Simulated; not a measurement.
# 1T-BiSCl monolayer in a perpendicular field

Aim: how the 1T-BiSCl monolayer screens a field along its normal, and what the field does to its bands. A positive field points along +c.

Calculated with an electronic-structure code; plane-wave DFT, PBE-D3(BJ), built-in PAW.

### 1. Set-up

The cell holds 3 atoms: 1 Cl, 1 Bi and 1 S. Its edges and angles: a = 4.080 Å, b = 4.080 Å, c = 36.609 Å, α = 90.0°, β = 90.0°, γ = 120.0°. Vacuum lies along c.

### 2. Relaxation

The starting cell is a guess, so the in-plane lattice and the atoms are relaxed first, with the slab cut off from its images along the normal.

Contents of input.yaml:

```yaml
crystal:
  lattice:
    - [4.07975, 0.0, 0.0]
    - [-2.039875, 3.5331671411, 0.0]
    - [0.0, 0.0, 36.6092341162]
  atoms:
    - { symbol: Cl, position: [0.6666666667, 0.3333333333, 0.4616321649] }
    - { symbol: Bi, position: [0.0, 0.0, 0.5010370668] }
    - { symbol: S, position: [0.3333333333, 0.6666666667, 0.5383678351] }
  periodic: [true, true, false]
kpoints:
  mp_grid: { grid: [12, 12, 1] }
hamiltonian:
  xc: pbe
  dispersion: d3bj
scf:
  occupations: { method: fermi_dirac, width: 0.05 }
  convergence: { dr2_threshold: 1.0e-09 }
relax:
  f_tol: 0.004
  max_steps: 90
  cell: {}
output:
  write_potential: true
  write_density: true
  volumetric_format: npy
```

Command:

```console
$ dft run input.yaml --threads 2 --pin off --max-ram 3072MiB --backend cpu --events-out ev --progress --plain --runs-dir out
```

Numbers of over 12 decimals in the logs are rounded to 6 here.

What it wrote:

```text
Warning: relax.cell: scf.convergence.dr2_threshold = 1e-9 eV is looser than the 1.82841564201e-10 eV advised for a relaxation that steers and ends on the stress (1e-10 eV for each atom of the cell: 3, times the square of relax.cell.stress_2d_tol = 0.05 N/m over 12.8 Å (the atoms' height at the walk's start and 5 Å past either face), 3.903e-2 GPa, over a crystal's default 0.05). What an SCF threshold leaves in a stress goes as its square root, and in the free energy as the threshold itself, and one threshold admits the most on a small cell: [figures from the program's tests cut] Set scf.convergence.dr2_threshold to 1.82841564201e-10 eV or tighter. [rest of the remark cut]
Engine: dft, x86_64-unknown-linux-gnu
Pseudopotentials: kind: paw
Pseudopotential: Cl, paw, valence charge 7, recommended cutoff 420 eV (normal), Cl.paw
Pseudopotential: Bi, paw, valence charge 15, recommended cutoff 420 eV (normal), Bi.paw
Pseudopotential: S, paw, valence charge 6, recommended cutoff 420 eV (normal), S.paw
Functional definition: PBE
  parameter kappa = 0.804
  parameter beta = 0.066725
  exchange = pbe_x(kappa = kappa, mu = beta*pi^2/3)
  correlation = pbe_c(beta = beta)
Crystal: 3 atoms, lattice volume = 527.702 Å³
Basis set: ecut = 420 eV, 10287 PW (Γ), exchange–correlation on 60×60×500 points (8 copies of the dense FFT grid, shifted against one another)
Bands: 18, of which v1, the nominal top of the filled ones, is band 14 counted from 1 (13 counted from 0)
Symmetry: 6 space group operations
Space group: P3m1 (ITA 156), of the structure as read, at distance tolerance 8.1e-5 Å
k-points: 19 of 144 (time reversal used)
Non-local potential: Cl, projectors of the file, l = 0: 2, l = 1: 2, l = 2: 2
Non-local potential: Bi, projectors of the file, l = 0: 2, l = 1: 2, l = 2: 2, l = 3: 2
Non-local potential: S, projectors of the file, l = 0: 2, l = 1: 2, l = 2: 2
PAW form: soft (Blöchl's): semilocal exchange-correlation on the pseudo side does not see the compensation charge
PAW one-centre angular grid: Cl, 110 points (default); XC on 64 Gauss nodes
PAW one-centre angular grid: Bi, 590 points (default); XC on 64 Gauss nodes
PAW one-centre angular grid: S, 110 points (default); XC on 64 Gauss nodes
Initial density: superposition of atomic densities (neutral atoms: chi_scale 0, normalization atom), corrected by the library's trained network
Initial wavefunctions: pseudopotential atomic-orbital guess
Functional: x = pbe(κ = 0.804, μ = 0.219515), c = pbe(β = 0.066725)
SCF iter   1: F=—  HF=-14380.426204 eV  |F-HF|=—  |Δ(HF+E_count)|=         —  Δρ=5.20e-4  dr2=1.74e-2  ethr=1.77e-3  ⟨swp⟩=16.3  Hψ=3353  notcnv=0
preconditioner: auto → Resta (q_TF=auto, 1.672 Å⁻¹)  ε∞=1.5  [insulator: Δε(μ)=1.526 eV  Ē_g=10.118 eV  σ=0.050 eV  W_gap=1.00  n_scr=18 (ndim 8)  ℏωp=6.9 eV  f_vac=0.819  D(μ)=0.00/eV (n_scr^D=0)  ε∞_Penn≈1.5  vacuum switching on, ρ_ref=7.4e-3 e/Å³]
SCF iter   2: F=—  HF=-14380.429447 eV  |F-HF|=—  |Δ(HF+E_count)|=   3.24e-3  Δρ=1.14e-3  dr2=4.41e-2  ethr=6.21e-5  ⟨swp⟩=4.5  Hψ=1014  notcnv=0
SCF iter   3: F=—  HF=-14380.424715 eV  |F-HF|=—  |Δ(HF+E_count)|=   4.73e-3  Δρ=2.85e-4  dr2=3.01e-3  ethr=6.21e-5  ⟨swp⟩=3.6  Hψ=652  notcnv=0
SCF iter   4: F=—  HF=-14380.424639 eV  |F-HF|=—  |Δ(HF+E_count)|=   7.69e-5  Δρ=9.93e-5  dr2=9.09e-5  ethr=1.08e-5  ⟨swp⟩=2.3  Hψ=472  notcnv=0
SCF iter   5: F=—  HF=-14380.424697 eV  |F-HF|=—  |Δ(HF+E_count)|=   5.89e-5  Δρ=2.96e-5  dr2=5.65e-6  ethr=3.25e-7  ⟨swp⟩=3.4  Hψ=766  notcnv=0
SCF iter   6: F=—  HF=-14380.424700 eV  |F-HF|=—  |Δ(HF+E_count)|=   2.75e-6  Δρ=9.68e-6  dr2=5.20e-7  ethr=2.02e-8  ⟨swp⟩=3.4  Hψ=683  notcnv=0
SCF iter   7: F=—  HF=-14380.424683 eV  |F-HF|=—  |Δ(HF+E_count)|=   1.68e-5  Δρ=2.69e-6  dr2=4.49e-8  ethr=1.86e-9  ⟨swp⟩=3.1  Hψ=716  notcnv=0
SCF iter   8: F=—  HF=-14380.424683 eV  |F-HF|=—  |Δ(HF+E_count)|=   4.25e-8  Δρ=8.84e-7  dr2=2.94e-9  ethr=1.60e-10  ⟨swp⟩=3.5  Hψ=758  notcnv=0
SCF iter   9: F=-14380.424683 eV  HF=-14380.424683 eV  |F-HF|=1.26e-9  |Δ(HF+E_count)|=   2.20e-8  Δρ=1.88e-7  dr2=1.73e-10  ethr=3.57e-12  ⟨swp⟩=12.5  Hψ=2852  notcnv=0
SCF 1 converged in 9 iterations: F = -14380.424683 eV  dr2 = 1.73e-10
  greatest PAW one-centre occupation: 0.990 electrons in one spin orbital (limit 2), on the Bi atom at site 1 (counted from 0), in its partial waves of l = 2
relax step   1: F+E_penalty+E_count = -14380.42468345 eV  Δ(F+E_penalty+E_count) = +0.000e0 eV  max|allowed force component| = 1.504e0 eV/Å  Δτ_max = 0.0000 Å  P = +2.147 N/m  Ω = 527.702 Å³  fix = [c, alpha, beta]  reactions: c +0.000 N/m  (9 SCF iters, accepted)
Crystal: 3 atoms, lattice volume = 530.559 Å³
Basis set: ecut = 420 eV, 10299 PW (Γ), exchange–correlation on 60×60×500 points (8 copies of the dense FFT grid, shifted against one another)
Initial density: handed on by an earlier stage of this run
Initial wavefunctions: those handed on with the density
iter 1 solved again at ethr=1.50e-3 eV; its pass at ethr=3.10e-3 eV (dr2=4.20e-1 eV) is discarded
SCF iter   1: F=—  HF=-14380.712623 eV  |F-HF|=—  |Δ(HF+E_count)|=         —  Δρ=2.96e-3  dr2=4.38e-1  ethr=1.50e-3  ⟨swp⟩=1.5  Hψ=2625  notcnv=0
preconditioner: auto → Resta (q_TF=auto, 1.671 Å⁻¹)  ε∞=1.5  [insulator: Δε(μ)=1.590 eV  Ē_g=9.779 eV  σ=0.050 eV  W_gap=1.00  n_scr=18 (ndim 8)  ℏωp=6.8 eV  f_vac=0.813  D(μ)=0.00/eV (n_scr^D=0)  ε∞_Penn≈1.5  vacuum switching on, ρ_ref=6.9e-3 e/Å³]
SCF iter   2: F=—  HF=-14380.812148 eV  |F-HF|=—  |Δ(HF+E_count)|=   9.95e-2  Δρ=6.51e-3  dr2=1.48e0  ethr=1.50e-3  ⟨swp⟩=5.8  Hψ=1221  notcnv=0  recentre
SCF iter   3: F=—  HF=-14380.652820 eV  |F-HF|=—  |Δ(HF+E_count)|=   1.59e-1  Δρ=1.33e-3  dr2=4.35e-2  ethr=1.50e-3  ⟨swp⟩=4.8  Hψ=961  notcnv=0
SCF iter   4: F=—  HF=-14380.645321 eV  |F-HF|=—  |Δ(HF+E_count)|=   7.50e-3  Δρ=5.07e-4  dr2=1.27e-3  ethr=1.55e-4  ⟨swp⟩=4.1  Hψ=721  notcnv=0
SCF iter   5: F=—  HF=-14380.645515 eV  |F-HF|=—  |Δ(HF+E_count)|=   1.93e-4  Δρ=1.59e-4  dr2=1.11e-4  ethr=4.53e-6  ⟨swp⟩=3.2  Hψ=692  notcnv=0
SCF iter   6: F=—  HF=-14380.645512 eV  |F-HF|=—  |Δ(HF+E_count)|=   2.28e-6  Δρ=7.69e-5  dr2=1.78e-5  ethr=3.97e-7  ⟨swp⟩=2.8  Hψ=604  notcnv=0
SCF iter   7: F=—  HF=-14380.645501 eV  |F-HF|=—  |Δ(HF+E_count)|=   1.17e-5  Δρ=1.19e-5  dr2=1.66e-6  ethr=6.35e-8  ⟨swp⟩=3.3  Hψ=720  notcnv=0
SCF iter   8: F=—  HF=-14380.645489 eV  |F-HF|=—  |Δ(HF+E_count)|=   1.20e-5  Δρ=4.03e-6  dr2=8.32e-8  ethr=5.93e-9  ⟨swp⟩=2.9  Hψ=582  notcnv=0
SCF iter   9: F=—  HF=-14380.645489 eV  |F-HF|=—  |Δ(HF+E_count)|=   8.15e-9  Δρ=1.20e-6  dr2=5.99e-9  ethr=2.97e-10  ⟨swp⟩=2.9  Hψ=709  notcnv=0
[...]
SCF iter   2: F=—  HF=-14380.659107 eV  |F-HF|=—  |Δ(HF+E_count)|=   3.40e-3  Δρ=1.44e-3  dr2=7.11e-2  ethr=8.70e-5  ⟨swp⟩=5.7  Hψ=858  notcnv=0  defer=1  recentre
SCF iter   3: F=—  HF=-14380.652691 eV  |F-HF|=—  |Δ(HF+E_count)|=   6.42e-3  Δρ=6.23e-4  dr2=7.99e-3  ethr=8.70e-5  ⟨swp⟩=5.3  Hψ=888  notcnv=0
SCF iter   4: F=—  HF=-14380.651383 eV  |F-HF|=—  |Δ(HF+E_count)|=   1.31e-3  Δρ=1.77e-4  dr2=1.53e-4  ethr=2.85e-5  ⟨swp⟩=2.0  Hψ=479  notcnv=0
SCF iter   5: F=—  HF=-14380.651415 eV  |F-HF|=—  |Δ(HF+E_count)|=   3.20e-5  Δρ=6.53e-5  dr2=2.02e-5  ethr=5.48e-7  ⟨swp⟩=3.4  Hψ=815  notcnv=0
SCF iter   6: F=—  HF=-14380.651414 eV  |F-HF|=—  |Δ(HF+E_count)|=   1.49e-6  Δρ=1.63e-5  dr2=2.28e-6  ethr=7.21e-8  ⟨swp⟩=3.5  Hψ=712  notcnv=0
SCF iter   7: F=—  HF=-14380.651397 eV  |F-HF|=—  |Δ(HF+E_count)|=   1.67e-5  Δρ=3.95e-6  dr2=1.51e-7  ethr=8.13e-9  ⟨swp⟩=3.0  Hψ=725  notcnv=0
SCF iter   8: F=—  HF=-14380.651397 eV  |F-HF|=—  |Δ(HF+E_count)|=   5.29e-8  Δρ=1.31e-6  dr2=1.27e-8  ethr=5.39e-10  ⟨swp⟩=3.3  Hψ=662  notcnv=0
SCF iter   9: F=-14380.651397 eV  HF=-14380.651397 eV  |F-HF|=5.48e-10  |Δ(HF+E_count)|=   5.82e-9  Δρ=3.53e-7  dr2=7.14e-10  ethr=3.57e-12  ⟨swp⟩=11.5  Hψ=3460  notcnv=0
SCF 3 converged in 9 iterations: F = -14380.651397 eV  dr2 = 7.14e-10
relax step   3: F+E_penalty+E_count = -14380.65139729 eV  Δ(F+E_penalty+E_count) = -5.909e-3 eV  max|allowed force component| = 3.450e-1 eV/Å  Δτ_max = 0.0781 Å  P = -0.832 N/m  Ω = 520.311 Å³  energy of the carried Pulay correction = +1.460e-4 eV  fix = [c, alpha, beta]  reactions: c -0.000 N/m  (9 SCF iters, accepted)
[...]
relax step   4: F+E_penalty+E_count = -14380.66119840 eV  Δ(F+E_penalty+E_count) = -9.801e-3 eV  max|allowed force component| = 5.682e-2 eV/Å  Δτ_max = 0.0228 Å  P = -0.419 N/m  Ω = 518.373 Å³  energy of the carried Pulay correction = +1.847e-4 eV  fix = [c, alpha, beta]  reactions: c -0.000 N/m  (9 SCF iters, accepted)
[...]
relax step   5: F+E_penalty+E_count = -14380.66342416 eV  Δ(F+E_penalty+E_count) = -2.226e-3 eV  max|allowed force component| = 2.294e-2 eV/Å  Δτ_max = 0.0067 Å  P = -0.108 N/m  Ω = 513.382 Å³  energy of the carried Pulay correction = +2.848e-4 eV  fix = [c, alpha, beta]  reactions: c -0.000 N/m  (8 SCF iters, accepted)
[...]
relax step   6: F+E_penalty+E_count = -14380.66374177 eV  Δ(F+E_penalty+E_count) = -3.176e-4 eV  max|allowed force component| = 3.241e-3 eV/Å  Δτ_max = 0.0052 Å  P = -0.014 N/m  Ω = 511.170 Å³  energy of the carried Pulay correction = +3.295e-4 eV  fix = [c, alpha, beta]  reactions: c -0.000 N/m  (7 SCF iters, accepted)
Basis set: ecut = 420 eV, 10059 PW (Γ), exchange–correlation on 54×54×500 points (8 copies of the dense FFT grid, shifted against one another)
Initial wavefunctions: pseudopotential atomic-orbital guess (no wavefunctions were taken with the density)
iter 1 solved again at ethr=2.04e-6 eV; its pass at ethr=3.10e-3 eV (dr2=5.70e-4 eV) is discarded
SCF iter   1: F=—  HF=-14380.663465 eV  |F-HF|=—  |Δ(HF+E_count)|=         —  Δρ=1.32e-5  dr2=1.72e-7  ethr=2.04e-6  ⟨swp⟩=4.7  Hψ=4472  notcnv=0
eigensolver tolerance schedule: the retry pair's looser diagonalisation over-reported the residual by 3315.78 of it (diagonalisation noise at an unbounded share of the residual, at the tolerance the schedule requests for it); recorded, not acted on — ethr = c·dr2/N_el stays at c = 1.0e-1
preconditioner: auto → Resta (q_TF=auto, 1.681 Å⁻¹)  ε∞=1.5  [insulator: Δε(μ)=1.888 eV  Ē_g=9.708 eV  σ=0.050 eV  W_gap=1.00  n_scr=18 (ndim 8)  ℏωp=7.0 eV  f_vac=0.810  D(μ)=0.00/eV (n_scr^D=0)  ε∞_Penn≈1.5  vacuum switching on, ρ_ref=6.8e-3 e/Å³]
SCF iter   2: F=—  HF=-14380.663441 eV  |F-HF|=—  |Δ(HF+E_count)|=   2.45e-5  Δρ=6.37e-6  dr2=6.15e-8  ethr=6.14e-10  ⟨swp⟩=5.9  Hψ=1337  notcnv=0
SCF iter   3: F=—  HF=-14380.663441 eV  |F-HF|=—  |Δ(HF+E_count)|=   6.54e-8  Δρ=3.44e-6  dr2=2.70e-7  ethr=2.20e-10  ⟨swp⟩=3.2  Hψ=699  notcnv=0  recentre
SCF iter   4: F=—  HF=-14380.663441 eV  |F-HF|=—  |Δ(HF+E_count)|=   2.20e-8  Δρ=1.06e-6  dr2=3.03e-9  ethr=2.20e-10  ⟨swp⟩=2.8  Hψ=606  notcnv=0
SCF iter   5: F=-14380.663441 eV  HF=-14380.663441 eV  |F-HF|=1.27e-10  |Δ(HF+E_count)|=   1.16e-9  Δρ=3.86e-7  dr2=2.18e-10  ethr=3.57e-12  ⟨swp⟩=16.9  Hψ=3377  notcnv=0
SCF 7 converged in 5 iterations: F = -14380.663441 eV  dr2 = 2.18e-10
relax step   7: F+E_penalty+E_count = -14380.66344073 eV  Δ(F+E_penalty+E_count) = +3.010e-4 eV  max|allowed force component| = 3.218e-3 eV/Å  Δτ_max = 0.0000 Å  P = -0.015 N/m  Ω = 511.170 Å³  fix = [c, alpha, beta]  reactions: c -0.000 N/m  stress off target by 1.46e-2 N/m on what of the cell is left free  SCF on the basis re-selected at this cell (its energy is not comparable with the rows above)  (5 SCF iters)
basis re-selected at this cell: Δ(F+E_penalty+E_count) = +3.010e-4 eV, ΔP = -0.001 N/m vs the last step (what re-selecting the basis moved, of the pressure what is left beyond the Pulay correction that the steps carried, after the strain that the cell walked since its last selection, with what the two solves' SCF thresholds leave and, on support functions, any second-order correction that the steps lacked; it is no measure of the basis error at this ecutwfc). The dense FFT grid was sized anew with the basis: this SCF ran on 27×27×250 points, the steps before it on 30×30×250, so part of this shift can come from that change (see relax.cell in the input reference). [rest of the remark cut]
SCF converged after 5 iterations
Free energy (F): -14380.663441 eV
Harris-Foulkes:  -14380.663441 eV  (|F-HF|=1.27e-10)
Internal energy: -14380.663441 eV  (E = F + TS)
E sigma→0 (E₀):  -14380.663441 eV
Fermi energy:    -5.833647 eV
--- Per-component energies (eV) ---
  E_band       = -507.058037
  E_kinetic    = 566.831746
  E_local      = -41274.810965  (includes V_loc(G=0)·N_el)
  E_nonlocal   = 619.763875
  E_hartree    = 20110.845151
  E_xc         = -355.692823
  E_vxc        = -353.478689  (∫ρ·V_xc dr)
  E_paw        = -11921.765381  (= ΣΔE_a)
  E_vpaw       = -287.054551  (= ΣTr[D̂ρ^β])
  E_aug_tail   = -0.000334  (compensation charges beyond the density's cutoff)
  E_ewald      = 17874.781096
  E_disp       = -0.615806  (pairwise vdW)
  E_smearing   = -0.000000  (= −TS)
  E_closure    = 0.000000  (closes the sum)
  Σ components = -14380.663441   (vs F -14380.663441, Δ=0.00e0)
--- Forces (eV/Å), atoms counted from 1 ---
  atom   1  Cl     0.00000000    -0.00000000    -0.00319417
  atom   2  Bi     0.00000000    -0.00000000     0.00321754
  atom   3  S     -0.00000000     0.00000000    -0.00002494
  max |Σ_I F_I| component: 1.57e-6 eV/Å
--- 2D stress c σ (N/m, compression-positive) ---
       -0.014649       0.000000      -0.000000
        0.000000      -0.014649       0.000000
       -0.000000       0.000000      -0.000000
  P = ½ c Tr σ = -0.0146 N/m
--- Band table (eV; the first three rows and the last of 19) ---
  k-point 0: bands = [... 10 lower, -8.6047, -7.7638, -7.7638, -7.1512, -4.9669, -3.4681, -3.4681, -0.6028]
  k-point 1: bands = [... 10 lower, -8.6212, -8.0264, -7.7956, -6.9702, -4.6904, -3.5351, -3.3621, -0.5011]
  k-point 2: bands = [... 10 lower, -8.8719, -8.1919, -7.8714, -6.8632, -4.2789, -3.3920, -3.1061, -0.2895]
  k-point 18: bands = [... 10 lower, -10.0427, -8.4290, -8.0591, -7.1460, -3.0301, -2.5878, -2.1385, 1.1792]
--- Relaxed structure (6 steps of the walk, 6 accepted, 1 SCFs on fresh bases) ---
  F+E_penalty+E_count = -14380.66344073 eV   max|allowed force component| = 3.218e-3 eV/Å   (the final SCF, on the basis selected at the relaxed cell)
  cell:  # Å, volume = 511.1699 Å³
    - [4.015337, 0, 0]
    - [-2.007669, 3.477384, 0]
    - [0, 0, 36.6092341162]
  atoms:
    - { symbol: Cl, position: [0.666667, 0.333333, 0.454880] }
    - { symbol: Bi, position: [3.4546397124058725e-18, 0, 0.503367] }
    - { symbol: S, position: [0.333333, 0.666667, 0.542790] }
```

Elapsed: 38 s, on 2 threads of Intel Xeon 6975P-C (Granite Rapids), shared host; peak memory 0.76 GiB.

Step by step:

```csv
step,energy less that of the first step (eV),largest force component (eV/Å),volume (Å³)
1,0.0000,1.5042,527.70
2,-0.2208,0.2178,530.56
3,-0.2267,0.3450,520.31
4,-0.2365,0.0568,518.37
5,-0.2387,0.0229,513.38
6,-0.2391,0.0032,511.17
7*,-0.2388,0.0032,511.17
```

Relaxation steps marked * repeat the geometry before them on a plane-wave basis chosen anew for their cell, so energy and pressure can jump there.

The run keeps the 6 symmetry operations that it works with, so distortions that break them were not tested.

```csv
cell as run,before,after,change
a (Å),4.080,4.015,-1.6 %
b (Å),4.080,4.015,-1.6 %
```

The atoms that moved most (Å, along periodic axes as changes of fractional coordinates times the final cell, across vacuum about the mean position):

```csv
atom,dx,dy,dz,length
Cl1,0.000,0.000,-0.247,0.247
S3,0.000,0.000,0.162,0.162
Bi2,0.000,0.000,0.085,0.085
```

Final coordinates:

```xyz
3
Lattice="4.0153 0.0000 0.0000 -2.0077 3.4774 0.0000 0.0000 0.0000 36.6092" Properties=species:S:1:pos:R:3
Cl    2.0077    1.1591   16.6528
Bi    0.0000    0.0000   18.4279
S     0.0000    2.3183   19.8711
```

Numbers from this step:

| Item | Value |
| --- | --- |
| gap on the k-mesh | 1.888 eV |

The lattice constant a goes from 4.080 to 4.015 Å.

(Continued in part 2 of 2.)

[Logs are printed without paths, hosts, clocks, repeated set-up lines and the standing remarks that a program may print on its own settings, such as how far it seeks lower states.]

[Hosts, paths, dates, database ids (printed as entryN), source tags and the programs' standing remarks are cut or masked in the printed files.]

[Maps of the electrostatic potential energy from the program leave out the sawtooth potential of an applied field or a dipole correction, so their vacuum need not be flat; planar profiles and work functions include it.]
